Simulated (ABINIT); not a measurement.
Some values are withheld and marked by numbers in brackets.

```cif
data_cdh2
_symmetry_space_group_name_H-M 'P-3m1'
_symmetry_Int_Tables_number 164
_cell_length_a 3.1712
_cell_length_b 3.1712
_cell_length_c 5.4032
_cell_angle_alpha 90.000
_cell_angle_beta 90.000
_cell_angle_gamma 120.000
_cell_volume 47.06
loop_
_atom_site_label
_atom_site_type_symbol
_atom_site_symmetry_multiplicity
_atom_site_Wyckoff_symbol
_atom_site_fract_x
_atom_site_fract_y
_atom_site_fract_z
_atom_site_occupancy
Cd1 Cd 1 a 0.00000 0.00000 0.00000 1
H1 H 2 d 0.33333 0.66667 0.18806 1
_calc_subject 'CdH2 (P-3m1): modes at Γ and the response to a field'
_calc_method 'DFT PBE, scalar-relativistic, plane waves, PseudoDojo norm-conserving pseudopotentials'
_calc_program 'ABINIT 10.8.3'
_calc_settings_of_one_run 'cutoff 47 Ha, 9×9×4 k-mesh, nonlocal form spherical harmonics, fixed occupations, q point (0, 0, 0), field response on, tolvrs 1.00e-10'
_calc_notes 'The structure was built from a prototype and need not be the compound’s stable phase. These are harmonic frequencies at zero temperature: anharmonic shifts and linewidths and thermal expansion are left out.'
_calc_space_group_after_relaxation 'P-3m1'
_calc_volume_per_atom '15.7 Å³'
_calc_highest_optical_zone_centre_mode_no_lo_to_term '962.7 cm⁻¹'
_calc_lowest_optical_zone_centre_mode '293.4 cm⁻¹'
_calc_highest_mode_moved_by_the_lo_to_term '[1]'
_calc_mean_high_frequency_dielectric_constant '5.55'
_calc_largest_born_charge_in_size_third_of_the_trace '2.04 e'
_calc_mean_static_dielectric_constant '35.8'
_calc_imaginary_optical_modes_at_the_zone_centre_no_q_mesh_in_this_session 'none'
```

Fill in the bracketed values.

[1] highest mode moved by the LO-TO term (CdH2): 835.0 cm⁻¹. Along the directions run, the highest mode that the macroscopic field moves lies at 835 cm⁻¹.

Wall times in the study that this comes from, which may hold more runs than are used here (ABINIT, PBE, CdH2, 3 atoms), on shared hosts:

| run | k-mesh | cutoff | hardware | runs | wall time |
| --- | --- | --- | --- | --- | --- |
| single point | 6×6×4 | 47 Ha | 4 MPI ranks of Arm Neoverse V1 | 1 | 23 s |
| relax cell and atoms | 6×6×4 | 46 Ha | 4 MPI ranks of Arm Neoverse V1 | 2 | 34 s to 9 min each |
| relax cell and atoms | 9×9×4 | 57 Ha | 4 MPI ranks of Arm Neoverse V1 | 1 | 9.3 min |
| single point | 9×9×4 | 47 Ha | 4 MPI ranks of Arm Neoverse V1 | 1 | 37 s |
| non-self-consistent bands | 9×9×4 | 47 Ha | 4 MPI ranks of Arm Neoverse V1 | 1 | 16 s |
| zone-centre linear response | 9×9×4 | 47 Ha | 4 MPI ranks of Arm Neoverse V1 | 1 | 11 min |
| zone-centre analysis | 9×9×4 | 47 Ha | 1 thread of Arm Neoverse V1 | 2 | 0.5 to 0.51 s each |

Each time is that of one step. Some steps read the files of earlier runs, which need not all be listed here.

[Host names and launcher messages were left out of these logs when they were recorded.]

[Logs are printed without paths, hosts, clocks, repeated set-up lines and the standing remarks that a program may print on its own settings, such as how far it seeks lower states.]

[Hosts, paths, dates, database ids (printed as entryN), source tags and the programs' standing remarks are cut or masked in the printed files.]
